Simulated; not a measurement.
# linear K chain: one bond drawn out, part 2 of 4

How fast does the current decay across a gap in a linear K chain?

DFT PBE, plane waves, PAW; relaxation of a chain's period (the session's first sound run).

So far. Step 2 (Relaxation of atoms and period): The cell's length comes to 4.282 Å with no moment. That is +13 % against the start, more than a small adjustment.

### Step 3. Bands of the perfect wire

This step: DFT PBE, plane waves, PAW; channels and complex bands of a perfect chain.

At the relaxed period the Bloch states of the perfect chain are found at each energy: those that move forward count the open channels, and those that decay describe how a disturbance dies away inside the wire itself. An energy step of 0.035 eV is under the 0.039 eV that the program asks for its thermal average at 300 K.

input.yaml reads:

```yaml
crystal:
  lattice:
    - [7.5, 0.0, 0.0]
    - [0.0, 7.5, 0.0]
    - [0.0, 0.0, 4.28193275]
  atoms:
    - { symbol: K, position: [0.5, 0.5, 0.0] }
kpoints:
  mp_grid: { grid: [1, 1, 19] }
scf:
  occupations: { method: fermi_dirac, width: 0.05 }
hamiltonian:
  xc: pbe
output:
  transmission:
    e_range: [-2, 2]
    de: 0.035
    kmesh: [1, 1]
    reduced_basis: true
    leads: [[0, 0]]
```

Command:

```sh
$ dft run input.yaml --threads 4 --pin off --max-ram 8192MiB --backend cpu --events-out ev --progress --plain --runs-dir out
```

Numbers of over 12 decimals in the logs are rounded to 6 here.

The log of the run:

```text
[...]
Crystal: 1 atoms, lattice volume = 240.859 Å³
Basis set: ecut = 420 eV, 4679 PW (Γ)
Bands: 9, of which v1, the nominal top of the filled ones, is band 5 counted from 1 (4 counted from 0)
Symmetry: 16 space group operations
[...]
k-points: 10 of 19
[...]
SCF iter   1: F=—  HF=-1537.565324 eV  |F-HF|=—  |Δ(HF+E_count)|=         —  Δρ=1.42e-3  dr2=3.69e-2  ethr=1.77e-3  ⟨swp⟩=5.7  Hψ=710  notcnv=0
[...]
SCF iter   6: F=-1537.571788 eV  HF=-1537.571788 eV  |F-HF|=1.55e-7  |Δ(HF+E_count)|=   1.62e-6  Δρ=3.13e-6  dr2=5.56e-8  ethr=1.11e-9  ⟨swp⟩=4.6  Hψ=407  notcnv=0
SCF 1 converged in 6 iterations: F = -1537.571788 eV  dr2 = 5.56e-8
[...]
transmission: 6 of 36 steps passed
transmission: 12 of 36 steps passed
[...]
transmission: 36 of 36 steps passed
SCF converged after 6 iterations
Free energy (F): -1537.571788 eV
[...]
Internal energy: -1537.564092 eV  (E = F + TS)
E sigma→0 (E₀):  -1537.567940 eV
Entropy (-TS):   -0.007696 eV (-7.696 meV/atom)
Fermi energy:    -1.457017 eV
[...]
--- Band table (eV; the first three rows and the last of 10) ---
[...]
--- Transmission ---
  basis      : 497 plane waves across, 6 finite elements along
  points     : 1, standing for a mesh of 1 x 1
  filling    : by the input's occupations and mesh, since the crystals that have channels conduct as metals do. If one of these is a semiconductor, that mesh has misplaced its level
  energies   : 115 from -2.000000 to 1.990000 eV about the Fermi level, 0.035000 eV apart; the leads are filled to 0.000000 eV, and channels, transmission and decay are at -0.005000 eV
  crystal 0  : K1, at the sites [0, 0], period 4.2819 Å: whole cells are its period
    offset         : up to 0.0000 Å between an atom of the period and one for which it stands
    filled         : 12.2 meV over the level at which it is neutral
    channels       : 1.000000e0 a spin
    conductance    : 1.3774e14 S/m² at 300 K; may be off by some 0.0 % by where its bands' edges are placed, 0.0 % from the distance to neutral
```

It took 14 s on 4 threads of AMD EPYC 7R43, shared host; peak memory 0.48 GiB; 43 s of CPU time.

Numbers from this step:

```
energy at zero smearing                                  : -1537.5679 eV
channels at the energy nearest the Fermi level, one spin : 1
conductance of the lead as this run defines it           : 1.0000 G₀
band gap                                                 : 0 eV
```

The open channels of the lead, one spin by energy, zero at the Fermi level:

energy (eV), open channels of the lead, one spin and a bar:
```
   -0.600       0.00 
   -0.390       1.00 ##############################
   -0.215       1.00 ##############################
   -0.005       1.00 ##############################
    0.205       1.00 ##############################
    0.415       1.00 ##############################
    0.590       1.00 ##############################
    0.800       1.00 ##############################
    1.010       1.00 ##############################
    1.185       1.00 ##############################
    1.395       1.00 ##############################
    1.605       0.00 
    1.815       1.00 ##############################
```

The slowest values at each energy, most degenerate partners merged, listed up to 1.5 1/Å. The Im kz of the slowest decaying states by energy, zero at the Fermi level:

| energy (eV) | decay 1 (Å⁻¹) | decay 2 (Å⁻¹) | decay 3 (Å⁻¹) | decay 4 (Å⁻¹) |
| --- | --- | --- | --- | --- |
| -2.000 | 0.536 | 0.909 | 1.08 | 1.17 |
| -1.790 | 0.498 | 0.884 | 1.05 | 1.15 |
| -1.615 | 0.462 | 0.864 | 1.03 | 1.13 |
| -1.405 | 0.414 | 0.839 | 1.00 | 1.10 |
| -1.195 | 0.359 | 0.814 | 0.976 | 1.07 |
| -0.985 | 0.290 | 0.788 | 0.947 | 1.04 |
| -0.810 | 0.216 | 0.767 | 0.922 | 1.02 |
| -0.600 | 0.0177 | 0.740 | 0.891 | 0.986 |
| -0.390 | 0.712 | 0.859 | 0.954 | 1.05 |
| -0.215 | 0.688 | 0.831 | 0.926 | 1.03 |
| -0.005 | 0.659 | 0.797 | 0.891 | 1.01 |
| 0.205 | 0.628 | 0.760 | 0.854 | 0.992 |
| 0.415 | 0.596 | 0.722 | 0.815 | 0.972 |
| 0.590 | 0.568 | 0.689 | 0.781 | 0.954 |
| 0.800 | 0.532 | 0.646 | 0.737 | 0.933 |
| 1.010 | 0.493 | 0.601 | 0.689 | 0.902 |
| 1.185 | 0.458 | 0.560 | 0.646 | 0.874 |
| 1.395 | 0.411 | 0.506 | 0.588 | 0.839 |
| 1.605 | 0.0161 | 0.358 | 0.445 | 0.521 |
| 1.815 | 0.293 | 0.375 | 0.441 | 0.764 |

By hand: the program gives 1.3774 × 10^14 S/m² over the cell's cross-section of 56.25 Å² = 5.625 × 10^-19 m², so one cell conducts 7.748 × 10^-5 S. Divided by G0 = 2e²/h = 7.748 × 10^-5 S this is 1.000 G0, a resistance of 12.9 kΩ.

At the computed energy nearest the Fermi level there are 1 channel a spin, and the thermal average gives 1.000 G₀.

### Step 4. The open system, stretch of the bond -0.2 Å

This step: DFT PBE, plane waves, PAW; transmission of a junction in a chain.

System of this step: linear K chain. The cell holds 12 atoms: 12 K. Its edges and angles: a = 7.500 Å, b = 7.500 Å, c = 51.183 Å, α = 90.0°, β = 90.0°, γ = 90.0°. Vacuum lies along a and b. The structure's axis is c.

The cell is now read as a scatterer between two semi-infinite leads, named by two sites one period apart. The scattering states in its self-consistent potential are matched to the leads' states at each energy. One point across is taken, as for a wire in vacuum.

input.yaml reads:

```yaml
crystal:
  lattice:
    - [7.5, 0.0, 0.0]
    - [0.0, 7.5, 0.0]
    - [0.0, 0.0, 51.1831930003]
  atoms:
    - { symbol: K, position: [0.5, 0.5, 0.0] }
    - { symbol: K, position: [0.5, 0.5, 0.083658961] }
    - { symbol: K, position: [0.5, 0.5, 0.167317922] }
    - { symbol: K, position: [0.5, 0.5, 0.250976883] }
    - { symbol: K, position: [0.5, 0.5, 0.334635844] }
    - { symbol: K, position: [0.5, 0.5, 0.418294805] }
    - { symbol: K, position: [0.5, 0.5, 0.498046234] }
    - { symbol: K, position: [0.5, 0.5, 0.581705195] }
    - { symbol: K, position: [0.5, 0.5, 0.665364156] }
    - { symbol: K, position: [0.5, 0.5, 0.749023117] }
    - { symbol: K, position: [0.5, 0.5, 0.832682078] }
    - { symbol: K, position: [0.5, 0.5, 0.916341039] }
kpoints:
  mp_grid: { grid: [1, 1, 3] }
scf:
  occupations: { method: fermi_dirac, width: 0.05 }
hamiltonian:
  xc: pbe
output:
  transmission:
    e_range: [-2, 2]
    de: 0.035
    kmesh: [1, 1]
    reduced_basis: true
    leads: [[11, 0]]
  dos: { projected: true, e_range: [-4, 3] }
  write_potential: true
  write_density: true
  volumetric_format: npy
```

The log of the run:

```text
[...]
Crystal: 12 atoms, lattice volume = 2879.055 Å³
Basis set: ecut = 420 eV, 56251 PW (Γ)
Bands: 66, of which v1, the nominal top of the filled ones, is band 54 counted from 1 (53 counted from 0)
Symmetry: 16 space group operations
[...]
k-points: 2 of 3
[...]
SCF iter   1: F=—  HF=-18450.778184 eV  |F-HF|=—  |Δ(HF+E_count)|=         —  Δρ=1.39e-3  dr2=4.40e-1  ethr=1.77e-3  ⟨swp⟩=11.5  Hψ=537  notcnv=0
[...]
SCF iter   8: F=-18450.856685 eV  HF=-18450.856685 eV  |F-HF|=1.78e-8  |Δ(HF+E_count)|=   4.14e-7  Δρ=1.28e-6  dr2=6.75e-8  ethr=9.26e-11  ⟨swp⟩=122.0  Hψ=1392  notcnv=0
SCF 1 converged in 8 iterations: F = -18450.856685 eV  dr2 = 6.75e-8
[...]
transmission: 64 of 384 steps passed
transmission: 128 of 384 steps passed
[...]
transmission: 384 of 384 steps passed
SCF converged after 8 iterations
Free energy (F): -18450.856685 eV
[...]
Internal energy: -18450.769336 eV  (E = F + TS)
E sigma→0 (E₀):  -18450.813010 eV
Entropy (-TS):   -0.087349 eV (-7.279 meV/atom)
Fermi energy:    -1.461003 eV
[...]
--- Band table (eV) ---
  k-point 0: bands = [... 50 lower, -1.9827, -1.7916, -1.7840, -1.4669, -1.4614, -1.0305, -1.0245, -0.4941, ... 8 higher]
  k-point 1: bands = [... 50 lower, -1.9353, -1.8684, -1.6933, -1.5851, -1.3306, -1.1848, -0.8593, -0.6808, ... 8 higher]
--- Transmission ---
  basis      : 497 plane waves across, 64 finite elements along
  points     : 1, standing for a mesh of 1 x 1
[...]
crystal 0  : K1, at the sites [11, 0], period 4.2819 Å, over 51.38 Å; its Hamiltonian steps by up to 0.3 meV
[...]
filled         : 2.4 meV over the level at which it is neutral
    channels       : 1.000000e0 a spin
[...]
junction   : crystal 0 to crystal 0, -2.14 to 44.76 Å
    transmission   : 9.978968e-1 a spin
    error estimate : 2.467490e-4 a spin from the reduction of the transverse basis, at the most 1.401872e-3 at -0.495000 eV
    conductance    : 1.3745e14 S/m² at 300 K (1.3745e14 on every other energy)
    error estimate : 0.0 % from the energy spacing and 0.0 % from band edges of the leads and from resonances (wavevectors taken as independent; lower de), 0.0 % from the reduction of the transverse basis, 0.0 % from the steps of its leads' Hamiltonians or their offsets (lay more layers), 0.0 % from the distance to neutral
    resistance     : 1.5763e-5 Ω µm² beyond half of each lead's own
```

Elapsed: 59 s, on 4 threads; peak memory 2.5 GiB; 3.4 min of CPU time.

Numbers from this step:

* energy at zero smearing: -18450.8130 eV
* transmission at the energy nearest the Fermi level, one spin: 0.9979
* step of the lead's Hamiltonian: 0.3 meV
* conductance of the junction: 0.9979 G₀

Table of transmission, one spin by energy, zero at the Fermi level:

| energy (eV) | transmission, one spin |
| --- | --- |
| -2.000 | 0 |
| -1.790 | 0 |
| -1.615 | 0 |
| -1.405 | 0 |
| -1.195 | 0 |
| -0.985 | 0 |
| -0.810 | 0 |
| -0.600 | 0 |
| -0.390 | 0.988 |
| -0.215 | 0.995 |
| -0.005 | 0.998 |
| 0.205 | 0.998 |
| 0.415 | 0.998 |
| 0.590 | 0.999 |
| 0.800 | 1.000 |
| 1.010 | 1.000 |
| 1.115 | 1.000 |
| 1.185 | 1.000 |
| 1.395 | 0.998 |
| 1.605 | 0 |
| 1.815 | 0.996 |

Open channels of the lead, one spin against energy, zero at the Fermi level:

| energy (eV) | open channels of the lead, one spin |
| --- | --- |
| -2.00 | 0 |
| -1.90 | 0 |
| -1.79 | 0 |
| -1.69 | 0 |
| -1.58 | 0 |
| -1.48 | 0 |
| -1.37 | 0 |
| -1.23 | 0 |
| -1.12 | 0 |
| -1.02 | 0 |
| -0.92 | 0 |
| -0.81 | 0 |
| -0.70 | 0 |
| -0.60 | 0 |
| -0.49 | 1 |
| -0.39 | 1 |
| -0.28 | 1 |
| -0.18 | 1 |
| -0.07 | 1 |
| -0.01 | 1 |
| 0.07 | 1 |
| 0.17 | 1 |
| 0.28 | 1 |
| 0.38 | 1 |
| 0.48 | 1 |
| 0.59 | 1 |
| 0.69 | 1 |
| 0.80 | 1 |
| 0.91 | 1 |
| 1.01 | 1 |
| 1.11 | 1 |
| 1.22 | 1 |
| 1.36 | 1 |
| 1.47 | 1 |
| 1.57 | 0 |
| 1.68 | 1 |
| 1.78 | 1 |
| 1.89 | 1 |
| 1.99 | 1 |

Projected DOS an atom over height of the atomic layer and energy from the Fermi level. Layers: K K K K K K K K K K K K (hydrogen named only where alone); broadened by a Gaussian of 0.15 eV, since few k-points sample the long cell.

Values in states/eV, 22 rows by 12 columns, each cell a mean:
```
0.21 0.21 0.21 0.21 0.21 0.22 0.22 0.21 0.21 0.21 0.21 0.21
0.37 0.37 0.37 0.37 0.37 0.38 0.38 0.37 0.37 0.37 0.37 0.37
0.49 0.49 0.50 0.49 0.48 0.50 0.50 0.48 0.49 0.50 0.49 0.49
0.58 0.56 0.57 0.59 0.56 0.57 0.57 0.56 0.59 0.57 0.56 0.58
0.67 0.68 0.66 0.68 0.68 0.65 0.65 0.68 0.68 0.66 0.68 0.67
0.80 0.80 0.81 0.78 0.83 0.75 0.75 0.83 0.78 0.81 0.80 0.80
1.04 1.05 1.04 1.03 1.07 0.95 0.95 1.07 1.03 1.04 1.05 1.04
1.53 1.53 1.54 1.56 1.49 1.48 1.48 1.49 1.56 1.54 1.53 1.53
1.18 1.17 1.17 1.15 1.16 1.29 1.29 1.16 1.15 1.17 1.17 1.18
0.17 0.16 0.16 0.16 0.17 0.20 0.20 0.17 0.16 0.16 0.16 0.17
0.00 0.00 0.00 0.00 0.00 0.00 0.00 0.00 0.00 0.00 0.00 0.00
0.00 0.00 0.00 0.00 0.00 0.00 0.00 0.00 0.00 0.00 0.00 0.00
0.00 0.00 0.00 0.00 0.00 0.00 0.00 0.00 0.00 0.00 0.00 0.00
0.00 0.00 0.00 0.00 0.00 0.00 0.00 0.00 0.00 0.00 0.00 0.00
0.00 0.00 0.00 0.00 0.00 0.00 0.00 0.00 0.00 0.00 0.00 0.00
0.00 0.00 0.00 0.00 0.00 0.00 0.00 0.00 0.00 0.00 0.00 0.00
0.00 0.00 0.00 0.00 0.00 0.00 0.00 0.00 0.00 0.00 0.00 0.00
0.00 0.00 0.00 0.00 0.00 0.00 0.00 0.00 0.00 0.00 0.00 0.00
0.00 0.00 0.00 0.00 0.00 0.00 0.00 0.00 0.00 0.00 0.00 0.00
0.00 0.00 0.00 0.00 0.00 0.00 0.00 0.00 0.00 0.00 0.00 0.00
0.00 0.00 0.00 0.00 0.00 0.00 0.00 0.00 0.00 0.00 0.00 0.00
0.00 0.00 0.00 0.00 0.00 0.00 0.00 0.00 0.00 0.00 0.00 0.00
```
Columns: height of the atomic layer (Å) from 0 to 46.9; rows upwards: energy from the Fermi level (eV) from -3.98 to 1.47.

By hand: the program gives 1.3745 × 10^14 S/m² over the cell's cross-section of 56.25 Å² = 5.625 × 10^-19 m², so one cell conducts 7.732 × 10^-5 S. Divided by G0 = 2e²/h = 7.748 × 10^-5 S this is 0.998 G0, a resistance of 12.9 kΩ.

The conductance is 0.998 G₀, with 1 channel a spin open in the lead. The lead's Hamiltonian steps by 0.3 meV, which the program lets pass, though it counts in the error estimate.

### Step 5. Transmission between the leads, stretch of the bond 0.3 Å

The bond is now opened by 0.3 Å, the other bonds kept.

The cell differs from the one that the last finished run ended in (c 51.183 → 51.683 Å).

input.yaml, the sections that differ from step 4:

```yaml
crystal:
  lattice:
    - [7.5, 0.0, 0.0]
    - [0.0, 7.5, 0.0]
    - [0.0, 0.0, 51.6831930003]
  atoms:
    - { symbol: K, position: [0.5, 0.5, 0.0] }
    - { symbol: K, position: [0.5, 0.5, 0.082849617] }
    - { symbol: K, position: [0.5, 0.5, 0.165699234] }
    - { symbol: K, position: [0.5, 0.5, 0.248548851] }
    - { symbol: K, position: [0.5, 0.5, 0.331398468] }
    - { symbol: K, position: [0.5, 0.5, 0.414248085] }
    - { symbol: K, position: [0.5, 0.5, 0.502902297] }
    - { symbol: K, position: [0.5, 0.5, 0.585751915] }
    - { symbol: K, position: [0.5, 0.5, 0.668601532] }
    - { symbol: K, position: [0.5, 0.5, 0.751451149] }
    - { symbol: K, position: [0.5, 0.5, 0.834300766] }
    - { symbol: K, position: [0.5, 0.5, 0.917150383] }
# kpoints, scf, hamiltonian, output: as in step 4
```

The log of the run:

```text
[...]
Crystal: 12 atoms, lattice volume = 2907.180 Å³
Basis set: ecut = 420 eV, 56837 PW (Γ)
Bands: 66, of which v1, the nominal top of the filled ones, is band 54 counted from 1 (53 counted from 0)
Symmetry: 16 space group operations
[...]
k-points: 2 of 3
[...]
SCF iter   1: F=—  HF=-18450.773897 eV  |F-HF|=—  |Δ(HF+E_count)|=         —  Δρ=1.39e-3  dr2=4.57e-1  ethr=1.77e-3  ⟨swp⟩=12.0  Hψ=553  notcnv=0
[...]
SCF iter   9: F=-18450.854049 eV  HF=-18450.854049 eV  |F-HF|=5.94e-9  |Δ(HF+E_count)|=   2.08e-8  Δρ=4.06e-7  dr2=1.23e-8  ethr=9.26e-11  ⟨swp⟩=2.5  Hψ=270  notcnv=0
SCF 1 converged in 9 iterations: F = -18450.854049 eV  dr2 = 1.23e-8
[...]
transmission: 65 of 390 steps passed
transmission: 130 of 390 steps passed
[...]
transmission: 390 of 390 steps passed
SCF converged after 9 iterations
Free energy (F): -18450.854049 eV
[...]
Internal energy: -18450.764912 eV  (E = F + TS)
E sigma→0 (E₀):  -18450.809480 eV
Entropy (-TS):   -0.089137 eV (-7.428 meV/atom)
Fermi energy:    -1.474414 eV
[...]
--- Band table (eV) ---
  k-point 0: bands = [... 50 lower, -1.9834, -1.8006, -1.7887, -1.4823, -1.4730, -1.0549, -1.0442, -0.5272, ... 8 higher]
  k-point 1: bands = [... 50 lower, -1.9393, -1.8733, -1.7022, -1.5961, -1.3469, -1.2037, -0.8845, -0.7091, ... 8 higher]
--- Transmission ---
  basis      : 497 plane waves across, 65 finite elements along
  points     : 1, standing for a mesh of 1 x 1
[...]
filled         : 2.2 meV over the level at which it is neutral
    channels       : 1.000000e0 a spin
[...]
junction   : crystal 0 to crystal 0, -2.14 to 45.26 Å
    transmission   : 9.939027e-1 a spin
[...]
conductance    : 1.3688e14 S/m² at 300 K (1.3688e14 on every other energy)
[...]
resistance     : 4.5919e-5 Ω µm² beyond half of each lead's own
```

Elapsed: 59 s, on 4 threads; peak memory 2.5 GiB.

This step gave:

```
energy at zero smearing                                      : -18450.8095 eV
transmission at the energy nearest the Fermi level, one spin : 0.9939
step of the lead's Hamiltonian                               : 0.4 meV
conductance of the junction                                  : 0.9937 G₀
```

Transmission, one spin against energy, zero at the Fermi level:

energy (eV), transmission, one spin and a bar:
```
   -2.000      0.000 
   -1.790      0.000 
   -1.615      0.000 
   -1.405      0.000 
   -1.195      0.000 
   -0.985      0.000 
   -0.810      0.000 
   -0.600      0.000 
   -0.390      0.969 #############################
   -0.215      0.987 ##############################
   -0.005      0.994 ##############################
    0.205      0.993 ##############################
    0.415      0.995 ##############################
    0.590      0.997 ##############################
    0.800      0.998 ##############################
    1.010      1.000 ##############################
    1.185      1.000 ##############################
    1.395      0.997 ##############################
    1.605      0.000 
    1.815      0.991 ##############################
```

Projected DOS an atom over height of the atomic layer and energy from the Fermi level. Layers: K K K K K K K K K K K K (hydrogen named only where alone); broadened by a Gaussian of 0.15 eV, since few k-points sample the long cell.

Values in states/eV, 22 rows by 12 columns, each cell a mean:
```
0.20 0.20 0.20 0.20 0.19 0.19 0.20 0.20 0.20 0.20 0.20 0.20
0.37 0.38 0.38 0.38 0.35 0.35 0.38 0.38 0.38 0.37 0.37 0.37
0.49 0.48 0.49 0.51 0.48 0.48 0.51 0.49 0.48 0.49 0.50 0.50
0.58 0.56 0.54 0.59 0.57 0.57 0.59 0.54 0.56 0.58 0.56 0.56
0.67 0.72 0.67 0.68 0.73 0.73 0.68 0.67 0.72 0.67 0.69 0.69
0.79 0.79 0.83 0.74 0.88 0.88 0.74 0.83 0.79 0.79 0.80 0.80
1.04 1.06 1.06 1.00 1.20 1.20 1.00 1.06 1.06 1.04 1.06 1.06
1.55 1.54 1.52 1.63 1.62 1.62 1.63 1.52 1.54 1.55 1.54 1.54
1.16 1.15 1.17 1.15 0.97 0.97 1.15 1.17 1.15 1.16 1.15 1.15
0.16 0.16 0.16 0.14 0.11 0.11 0.14 0.16 0.16 0.16 0.16 0.16
0.00 0.00 0.00 0.00 0.00 0.00 0.00 0.00 0.00 0.00 0.00 0.00
0.00 0.00 0.00 0.00 0.00 0.00 0.00 0.00 0.00 0.00 0.00 0.00
0.00 0.00 0.00 0.00 0.00 0.00 0.00 0.00 0.00 0.00 0.00 0.00
0.00 0.00 0.00 0.00 0.00 0.00 0.00 0.00 0.00 0.00 0.00 0.00
0.00 0.00 0.00 0.00 0.00 0.00 0.00 0.00 0.00 0.00 0.00 0.00
0.00 0.00 0.00 0.00 0.00 0.00 0.00 0.00 0.00 0.00 0.00 0.00
0.00 0.00 0.00 0.00 0.00 0.00 0.00 0.00 0.00 0.00 0.00 0.00
0.00 0.00 0.00 0.00 0.00 0.00 0.00 0.00 0.00 0.00 0.00 0.00
0.00 0.00 0.00 0.00 0.00 0.00 0.00 0.00 0.00 0.00 0.00 0.00
0.00 0.00 0.00 0.00 0.00 0.00 0.00 0.00 0.00 0.00 0.00 0.00
0.00 0.00 0.00 0.00 0.00 0.00 0.00 0.00 0.00 0.00 0.00 0.00
0.00 0.00 0.00 0.00 0.00 0.00 0.00 0.00 0.00 0.00 0.00 0.00
```
Columns: height of the atomic layer (Å) from 4.28 to 51.7; rows upwards: energy from the Fermi level (eV) from -3.98 to 1.47.

The conductance is 0.994 G₀, with 1 channel a spin open in the lead. The conductance is 1.00 times that of the last run that gave one. The lead's Hamiltonian steps by 0.4 meV, which the program lets pass, though it counts in the error estimate.

(Part 2 of 4 ends here.)

[Logs are printed without paths, hosts, clocks, repeated set-up lines and the standing remarks that a program may print on its own settings, such as how far it seeks lower states.]

[Hosts, paths, dates, database ids (printed as entryN), source tags and the programs' standing remarks are cut or masked in the printed files.]
